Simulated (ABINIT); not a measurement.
**Sr3SbN (Pm-3m): a self-consistent loop beyond G0W0, cycle by cycle**

How far does self-consistency move the gap of Sr3SbN (Pm-3m)?

Program: ABINIT 10.8.3. Level of theory: LDA and many-body steps on it, plane waves. Results are calculated unless marked as measured.

## 1. The starting structure

Symmetry: Pm-3m, No. 221, cubic system. Conventional cell: a = 5.195 Å, b = 5.195 Å, c = 5.195 Å, α = 90.00°, β = 90.00°, γ = 90.00°. Sr has 2 N at 2.60 Å nearest. Nearest to Sb lie 12 Sr at 3.67 Å. N has 6 Sr at 2.60 Å nearest. Farther neighbours and most contacts between anions are not listed.

The cell and positions are those that the Materials Project relaxed with its own functionals (PBE, PBE+U or r2SCAN), kept fixed. Spin-orbit coupling is left out unless a step names it.

## 2. Empty states on the mesh, 2×2×2 mesh, 172 bands

This step: ABINIT 10.8.3; DFT, LDA, plane waves, norm-conserving pseudopotentials.

The sums over transitions need many empty states on a uniform mesh; this step solves for them.

File run.abi:

```
acell 3*1.0 Angstrom
rprim 
  5.194965140000 0.000000000000 0.000000000000
  0.000000000000 5.194965140000 0.000000000000
  0.000000000000 0.000000000000 5.194965140000
ntypat 3
znucl 38 51 7
natom 5
typat 1 1 1 2 3
xred 
  0.000000000000 0.500000000000 0.500000000000
  0.500000000000 0.500000000000 0.000000000000
  0.500000000000 0.000000000000 0.500000000000
  0.000000000000 0.000000000000 0.000000000000
  0.500000000000 0.500000000000 0.500000000000
pp_dirpath "pseudos"
pseudos "Sr.upf, Sb.upf, N.upf"
ecut 40
ngkpt 2 2 2
nshiftk 1
shiftk 0 0 0
kptopt 1
chksymbreak 0
iscf -2
irdden 1
istwfk *1
nband 172
nbdbuf 14
tolwfr 1e-09
nstep 60
prtvol 0
indata_prefix "in"
outdata_prefix "out"
tmpdata_prefix "tmp"
```

On the command line:

```
> OMP_NUM_THREADS=2 mpirun -n 4 abinit run.abi > log
```

Numbers of over 12 decimals in the logs are rounded to 6 here.

Output:

```text
.Version 10.8.3 of ABINIT. v10.8.2 released Aug 2026.

 Symmetries : space group Pm -3 m (#221); Bravais cP (primitive cubic)
[... echo of the input left out ...]
== DATASET  1 ==================================================================
-   mpi_nproc: 4, omp_nthreads: 2 (-1 if OMP is not activated)

--- !DatasetInfo
iteration_state: {dtset: 1, }
dimensions: {natom: 5, nkpt: 4, mband: 172, nsppol: 1, nspinor: 1, nspden: 1, mpw: 11536, }
cutoff_energies: {ecut:  40.0, pawecutdg:  -1.0, }
[...]
1.86640    1.89004    1.93778    1.93778    1.93778    1.97182    1.97182    1.97182
   1.97295    1.97295    1.97295    1.98013    1.98013    1.98013    1.99483    1.99484
   2.02398    2.02448    2.02526    2.03634
 prteigrs : prtvol=0 or 1, do not print more k-points.

== END DATASET(S) ==============================================================
================================================================================

 -outvars: echo values of variables after computation  --------
            nband         172
             nkpt           4
          spgroup         221
 [... the other variables as echoed above ...]

 Calculation completed.
```

Elapsed: 2.3 min, on 4 MPI ranks of Arm Neoverse N1, shared host; peak memory 0.55 GiB.

Numbers from this step:

```
gap                                                           : 0.2503 eV
k of the valence top                                          : 0, 0, 0
k of the conduction bottom                                    : 0, 0, 0
least direct gap                                              : 0.2503 eV
k points computed                                             : 4
lowest point of the top converged band, above the valence top : 45.04 eV
```

On this mesh the gap is 0.250 eV.

The density comes from a self-consistent run that is not shown.

## 3. Screening, 2×2×2 mesh, 158 bands, screening to 130.6 eV

The RPA dielectric matrix is built and inverted for each q.

This step: RPA screening on LDA, plane waves, norm-conserving pseudopotentials.

run.abi, as its differences from that of step 2:

```diff
@@ -23,10 +23,11 @@
 chksymbreak 0
-iscf -2
-irdden 1
 istwfk *1
-nband 172
-nbdbuf 14
-tolwfr 1e-09
-nstep 60
-prtvol 0
+occopt 1
+irdwfk 1
+optdriver 3
+nband 158
+ecuteps 4.8
+inclvkb 2
+awtr 1
+symchi 1
 indata_prefix "in"
```

On the command line:

```
> OMP_NUM_THREADS=1 mpirun -n 8 abinit run.abi > log
```

Output:

```text
.Version 10.8.3 of ABINIT. v10.8.2 released Aug 2026.

 Symmetries : space group Pm -3 m (#221); Bravais cP (primitive cubic)
[... echo of the input left out ...]
== DATASET  1 ==================================================================
-   mpi_nproc: 8, omp_nthreads: 1 (-1 if OMP is not activated)

--- !DatasetInfo
iteration_state: {dtset: 1, }
dimensions: {natom: 5, nkpt: 4, mband: 158, nsppol: 1, nspinor: 1, nspden: 1, mpw: 11536, }
cutoff_energies: {ecut:  40.0, pawecutdg:  -1.0, }
electrons: {nelect:   5.80000000E+01, charge:   0.00000000E+00, occopt:   1.00000000E+00, tsmear:   1.00000000E-02, }

 SCREENING: Calculation of the susceptibility and dielectric matrices

 Based on a program developped by R.W. Godby, V. Olevano, G. Onida, and L. Reining.
 Incorporated in ABINIT by V. Olevano, G.-M. Rignanese, and M. Torrent.
.Using double precision arithmetic ; gwpc =  8

[... cell and pseudopotentials left out ...]
--------------------------------------------------------------------------------

 ==== K-mesh for the wavefunctions ====
 Number of points in the irreducible wedge :     4
[... list of points left out ...]
 Together with 48 symmetry operations and time-reversal symmetry
 yields     8 points in the full Brillouin Zone.

 ==== Q-mesh for the screening function ====
 Number of points in the irreducible wedge :     4
[... list of points left out ...]
 Together with 48 symmetry operations and time-reversal symmetry
 yields     8 points in the full Brillouin Zone.

 setmesh: FFT mesh size selected  =    40x   40x   40
          total number of points  =        64000

 vcoul_init : cutoff-mode = AUXILIARY_FUNCTION
 q-points for optical limit:   1
     1)      0.000010    0.000020    0.000030

- screening: taking advantage of time-reversal symmetry
- Maximum band index for partially occupied states nbvw = 29
- Remaining bands to be divided among processors   nbcw = 129
- Number of bands treated by each node ~16

 Number of electrons calculated from density =   58.0000; Expected =   58.0000
 average of density, n =  0.061303
 r_s =    1.5733
 omega_plasma =   23.8835 [eV]

 calculating chi0 at frequencies [eV] :
  1    0.000000E+00    0.000000E+00
  2    0.000000E+00    2.388347E+01

--------------------------------------------------------------------------------
  q-point number  1        q = ( 0.000000, 0.000000, 0.000000) [r.l.u.]
--------------------------------------------------------------------------------
[... chi0 elements left out ...]
 For q-point:  0.000010 0.000020 0.000030
  dielectric constant = 186.6800
  dielectric constant without local fields = 215.2867

  Average fulfillment of the sum rule on Im[epsilon] for q-point    1 :     60.26  [%]
[... wings left out ...]
  q-point number  2        q = ( 0.500000, 0.000000, 0.000000) [r.l.u.]
--------------------------------------------------------------------------------
[... chi0 elements left out ...]
  Average fulfillment of the sum rule on Im[epsilon] for q-point    2 :     65.87  [%]

 [... 2 further q-points ...]
```

Run time: 91 s. Hardware: 8 MPI ranks; peak memory 3 GiB.

Numbers from this step:

- ε∞ with local fields, on this mesh, along the program's q direction: 186.7
- the same without local fields: 215.3
- plasma frequency: 23.88 eV
- plane waves in the screening matrix: 461

Local fields lower ε∞ by 13 %. The value itself is an artefact of the mesh, where one narrow direct gap carries too much weight.

## 4. G0W0

The self-energy is evaluated for the states that the input lists, and the levels follow from it, in one-shot runs by the linearised quasiparticle equation.

This step: G0W0 on LDA, plane waves, norm-conserving pseudopotentials.

run.abi, as its differences from that of step 3:

```diff
@@ -26,8 +26,15 @@
 irdwfk 1
-optdriver 3
+optdriver 4
 nband 158
+gwcalctyp 0
+ecutsigx 40
+symsigma 1
+nkptgw 1
+kptgw 
+  0.0000000000 0.0000000000 0.0000000000
+bdgw 
+  27 31
 ecuteps 4.8
-inclvkb 2
-awtr 1
-symchi 1
+irdscr 1
+ppmodel 1
 indata_prefix "in"
```

Output:

```text
.Version 10.8.3 of ABINIT. v10.8.2 released Aug 2026.

 Symmetries : space group Pm -3 m (#221); Bravais cP (primitive cubic)
[... echo of the input left out ...]
== DATASET  1 ==================================================================
-   mpi_nproc: 8, omp_nthreads: 1 (-1 if OMP is not activated)

--- !DatasetInfo
iteration_state: {dtset: 1, }
dimensions: {natom: 5, nkpt: 4, mband: 158, nsppol: 1, nspinor: 1, nspden: 1, mpw: 11536, }
cutoff_energies: {ecut:  40.0, pawecutdg:  -1.0, }
electrons: {nelect:   5.80000000E+01, charge:   0.00000000E+00, occopt:   1.00000000E+00, tsmear:   1.00000000E-02, }

 SIGMA: Calculation of the GW corrections

 Based on a program developped by R.W. Godby, V. Olevano, G. Onida, and L. Reining.
 Incorporated in ABINIT by V. Olevano, G.-M. Rignanese, and M. Torrent.
.Using double precision arithmetic ; gwpc =  8

[... cell and pseudopotentials left out ...]
--------------------------------------------------------------------------------

 ==== K-mesh for the wavefunctions ====
 Number of points in the irreducible wedge :     4
[... list of points left out ...]
 Together with 48 symmetry operations and time-reversal symmetry
 yields     8 points in the full Brillouin Zone.

 ==== Q-mesh for screening function ====
 Number of points in the irreducible wedge :     4
[... list of points left out ...]
 Together with 48 symmetry operations and time-reversal symmetry
 yields     8 points in the full Brillouin Zone.

 vcoul_init : cutoff-mode = AUXILIARY_FUNCTION
 q-points for optical limit:   1
     1)      0.000010    0.000020    0.000030
 setmesh: FFT mesh size selected  =    60x   60x   60
          total number of points  =       216000

 Number of electrons calculated from density =   58.0000; Expected =   58.0000
 average of density, n =  0.061303
 r_s =    1.5733
 omega_plasma =   23.8835 [eV]

 === KS Band Gaps ===
  >>>> For spin  1
   Minimum direct gap =   0.2503 [eV], located at k-point      :   0.0000  0.0000  0.0000
   Fundamental gap    =   0.2503 [eV], Top of valence bands at :   0.0000  0.0000  0.0000
                                       Bottom of conduction at :   0.0000  0.0000  0.0000
 SIGMA fundamental parameters:
 PLASMON POLE MODEL  1
 number of plane-waves for SigmaX                11459
 number of plane-waves for SigmaC and W            461
 number of plane-waves for wavefunctions         11459
 number of bands                                   158
 number of independent spin polarizations            1
 number of spinorial components                      1
 number of k-points in IBZ                           4
 number of q-points in IBZ                           4
 number of symmetry operations                      48
 number of k-points in BZ                            8
 number of q-points in BZ                            8
 number of frequencies for dSigma/dE                 9
 frequency step for dSigma/dE [eV]                0.25
 number of omega for Sigma on real axis              0
 max omega for Sigma on real axis  [eV]           0.00
 zcut for avoiding poles [eV]                     0.10

 EPSILON^-1 parameters (SCR file):
 dimension of the eps^-1 matrix on file            461
 dimension of the eps^-1 matrix used               461
 number of plane-waves for wavefunctions         11459
 number of bands                                   158
 number of q-points in IBZ                           4
 number of frequencies                               2
 number of real frequencies                          1
 number of imag frequencies                          1

 matrix elements of self-energy operator (all in [eV])

 Perturbative Calculation

--- !SelfEnergy_ee
iteration_state: {dtset: 1, }
kpoint     : [   0.000,    0.000,    0.000, ]
spin       : 1
KS_gap     :    0.250
QP_gap     :    0.415
Delta_QP_KS:    0.165
data: !SigmaeeData |
     Band     E0 <VxcDFT>   SigX SigC(E0)      Z dSigC/dE  Sig(E)    E-E0       E
       27   6.668 -14.898 -17.593   3.102   0.749  -0.335 -14.593   0.305   6.973
       28   6.668 -14.898 -17.593   3.102   0.749  -0.335 -14.593   0.305   6.973
       29   6.668 -14.898 -17.593   3.102   0.749  -0.335 -14.593   0.305   6.973
       30   6.918  -8.573  -4.116  -3.872   0.804  -0.244  -8.102   0.470   7.388
       31   6.918  -8.573  -4.116  -3.872   0.804  -0.244  -8.102   0.470   7.388

== END DATASET(S) ==============================================================
================================================================================

 -outvars: echo values of variables after computation  --------
           etotal      0.0000000000E+00
            nband         158
             nkpt           4
          spgroup         221
 [... the other variables as echoed above ...]

 Calculation completed.
```

The job ended after 16 s (8 MPI ranks; peak memory 2.4 GiB; 2.1 min of CPU time).

Numbers from this step:

```yaml
g0w0_gap_on_the_points_computed: 0.4150 eV
starting_gap_on_the_mesh: 0.2503 eV
k_of_the_valence_top: 0, 0, 0
k_of_the_conduction_bottom: 0, 0, 0
z_at_the_valence_top: 0.749
z_at_the_conduction_bottom: 0.804
least_direct_g0w0_gap_on_the_computed_points: 0.4150 eV
```

The gap on the mesh goes from 0.25 eV to 0.42 eV, a correction of +0.16 eV.

## 5. evGW0, cycle 1

This step: evGW0 on LDA, plane waves, norm-conserving pseudopotentials.

run.abi, as its differences from that of step 4:

```diff
@@ -28,10 +28,16 @@
 nband 158
-gwcalctyp 0
+gwcalctyp 10
 ecutsigx 40
 symsigma 1
-nkptgw 1
+nkptgw 4
 kptgw 
   0.0000000000 0.0000000000 0.0000000000
+  0.5000000000 0.0000000000 0.0000000000
+  0.5000000000 0.5000000000 0.0000000000
+  0.5000000000 0.5000000000 0.5000000000
 bdgw 
-  27 31
+  22 42
+  22 42
+  22 42
+  22 42
 ecuteps 4.8
```

Output:

```text
.Version 10.8.3 of ABINIT. v10.8.2 released Aug 2026.

 Symmetries : space group Pm -3 m (#221); Bravais cP (primitive cubic)
[... echo of the input left out ...]
== DATASET  1 ==================================================================
-   mpi_nproc: 8, omp_nthreads: 1 (-1 if OMP is not activated)

--- !DatasetInfo
iteration_state: {dtset: 1, }
dimensions: {natom: 5, nkpt: 4, mband: 158, nsppol: 1, nspinor: 1, nspden: 1, mpw: 11536, }
cutoff_energies: {ecut:  40.0, pawecutdg:  -1.0, }
electrons: {nelect:   5.80000000E+01, charge:   0.00000000E+00, occopt:   1.00000000E+00, tsmear:   1.00000000E-02, }

 SIGMA: Calculation of the GW corrections

 Based on a program developped by R.W. Godby, V. Olevano, G. Onida, and L. Reining.
 Incorporated in ABINIT by V. Olevano, G.-M. Rignanese, and M. Torrent.
.Using double precision arithmetic ; gwpc =  8

[... cell and pseudopotentials left out ...]
--------------------------------------------------------------------------------

 ==== K-mesh for the wavefunctions ====
 Number of points in the irreducible wedge :     4
[... list of points left out ...]
 Together with 48 symmetry operations and time-reversal symmetry
 yields     8 points in the full Brillouin Zone.

 ==== Q-mesh for screening function ====
 Number of points in the irreducible wedge :     4
[... list of points left out ...]
 Together with 48 symmetry operations and time-reversal symmetry
 yields     8 points in the full Brillouin Zone.

 vcoul_init : cutoff-mode = AUXILIARY_FUNCTION
 q-points for optical limit:   1
     1)      0.000010    0.000020    0.000030
 setmesh: FFT mesh size selected  =    60x   60x   60
          total number of points  =       216000

 Number of electrons calculated from density =   58.0000; Expected =   58.0000
[...]
--- !SelfEnergy_ee
iteration_state: {dtset: 1, }
kpoint     : [   0.500,    0.500,    0.000, ]
spin       : 1
KS_gap     :    2.905
QP_gap     :    3.084
Delta_QP_KS:    0.180
data: !SigmaeeData |
     Band     E_DFT   <VxcDFT>   E(N-1)  <Hhartree>   SigX  SigC[E(N-1)]    Z     dSigC/dE  Sig[E(N)]  DeltaE  E(N)_pert E(N)_diago
[...]
--- !SelfEnergy_ee
iteration_state: {dtset: 1, }
kpoint     : [   0.500,    0.500,    0.500, ]
spin       : 1
KS_gap     :    3.356
QP_gap     :    4.260
Delta_QP_KS:    0.904
data: !SigmaeeData |
     Band     E_DFT   <VxcDFT>   E(N-1)  <Hhartree>   SigX  SigC[E(N-1)]    Z     dSigC/dE  Sig[E(N)]  DeltaE  E(N)_pert E(N)_diago
[...]
41    13.843   -10.089    13.843    23.931    -4.548    -4.890     0.774    -0.293    -9.585     0.504    14.346    14.494
       42    13.843   -10.089    13.843    23.931    -4.548    -4.890     0.774    -0.293    -9.585     0.504    14.346    14.494

 New Fermi energy :        2.678703E-01 Ha ,    7.289123E+00 eV

 === QP Band Gaps ===
  >>>> For spin  1
   Minimum direct gap =   0.4277 [eV], located at k-point      :   0.0000  0.0000  0.0000
   Fundamental gap    =   0.4277 [eV], Top of valence bands at :   0.0000  0.0000  0.0000
                                       Bottom of conduction at :   0.0000  0.0000  0.0000

 writing QP data on file : out_QPS

 Convergence of QP corrections
 >>>>> For spin  1 <<<<<
.  kptgw no:  1; Maximum DeltaE = (   0.000   0.000) for band index: 21
.  kptgw no:  2; Maximum DeltaE = (   1.553   0.002) for band index: 21
.  kptgw no:  3; Maximum DeltaE = (   1.173   0.001) for band index: 21
.  kptgw no:  4; Maximum DeltaE = (   0.816  -0.000) for band index: 12

== END DATASET(S) ==============================================================
================================================================================

 -outvars: echo values of variables after computation  --------
           etotal      0.0000000000E+00
            nband         158
             nkpt           4
          spgroup         221
 [... the other variables as echoed above ...]

 Calculation completed.
```

It took 3.6 min on 8 MPI ranks; peak memory 5.1 GiB.

This step gave:

* quasiparticle gap on the mesh: 0.4280 eV
* gap of the density functional on the mesh: 0.2503 eV
* k of the valence top: 0, 0, 0
* k of the conduction bottom: 0, 0, 0
* Z at the valence top: 0.749
* Z at the conduction bottom: 0.804
* least direct quasiparticle gap on the computed points: 0.4280 eV

Against G0W0 in ABINIT (2×2×2 mesh, 158 bands, screening to 130.6 eV, Godby-Needs plasmon pole), the gap moves by +0.013 eV. This first cycle still uses the starting levels; it takes the full correction, at all points of the mesh, and its linearised value is 0.415 eV.

## 6. evGW0, cycle 2

The corrected levels of the last cycle go back in.

run.abi, as its differences from that of step 5:

```diff
@@ -45,2 +45,3 @@
 ppmodel 1
+irdqps 1
 indata_prefix "in"
```

Output:

```text
.Version 10.8.3 of ABINIT. v10.8.2 released Aug 2026.

 Symmetries : space group Pm -3 m (#221); Bravais cP (primitive cubic)
[... echo of the input left out ...]
== DATASET  1 ==================================================================
-   mpi_nproc: 8, omp_nthreads: 1 (-1 if OMP is not activated)

--- !DatasetInfo
iteration_state: {dtset: 1, }
dimensions: {natom: 5, nkpt: 4, mband: 158, nsppol: 1, nspinor: 1, nspden: 1, mpw: 11536, }
cutoff_energies: {ecut:  40.0, pawecutdg:  -1.0, }
[...]
.  kptgw no:  2; Maximum DeltaE = (  -0.229   0.003) for band index: 21
.  kptgw no:  3; Maximum DeltaE = (  -0.022  -0.014) for band index:  1
.  kptgw no:  4; Maximum DeltaE = (  -0.005   0.000) for band index: 12

== END DATASET(S) ==============================================================
================================================================================

 -outvars: echo values of variables after computation  --------
           etotal      0.0000000000E+00
            nband         158
             nkpt           4
          spgroup         221
 [... the other variables as echoed above ...]

 Calculation completed.
```

The job ended after 3.5 min (8 MPI ranks; peak memory 5.1 GiB; 28 min of CPU time).

This step gave:

* quasiparticle gap on the mesh: 0.4360 eV
* gap of the density functional on the mesh: 0.2503 eV
* k of the valence top: 0, 0, 0
* k of the conduction bottom: 0, 0, 0
* least direct quasiparticle gap on the computed points: 0.4360 eV

Against the cycle before, the gap moves by +0.008 eV.

[end of part 1 of 3]

[Paths, hosts, dates, memory and timing lines, banners, echoed tables and standing remarks are left out of the program output.]

[Logs are printed without paths, hosts, clocks, repeated set-up lines and the standing remarks that a program may print on its own settings, such as how far it seeks lower states.]

[Runs of the session that timed out or met a known fault of the program may be left out.]

[Hosts, paths, dates, database ids (printed as entryN), source tags and the programs' standing remarks are cut or masked in the printed files.]

[G0W0 gaps are taken among the corrected bands and points alone; a level outside them can change the order at an edge.]

[Where the unnamed code stands beside ABINIT at settings called matched, ABINIT's density can come from a denser mesh and the files from another edition; pairs whose starting gaps differed by over 0.03 eV were left out, so agreement reads better than it is.]
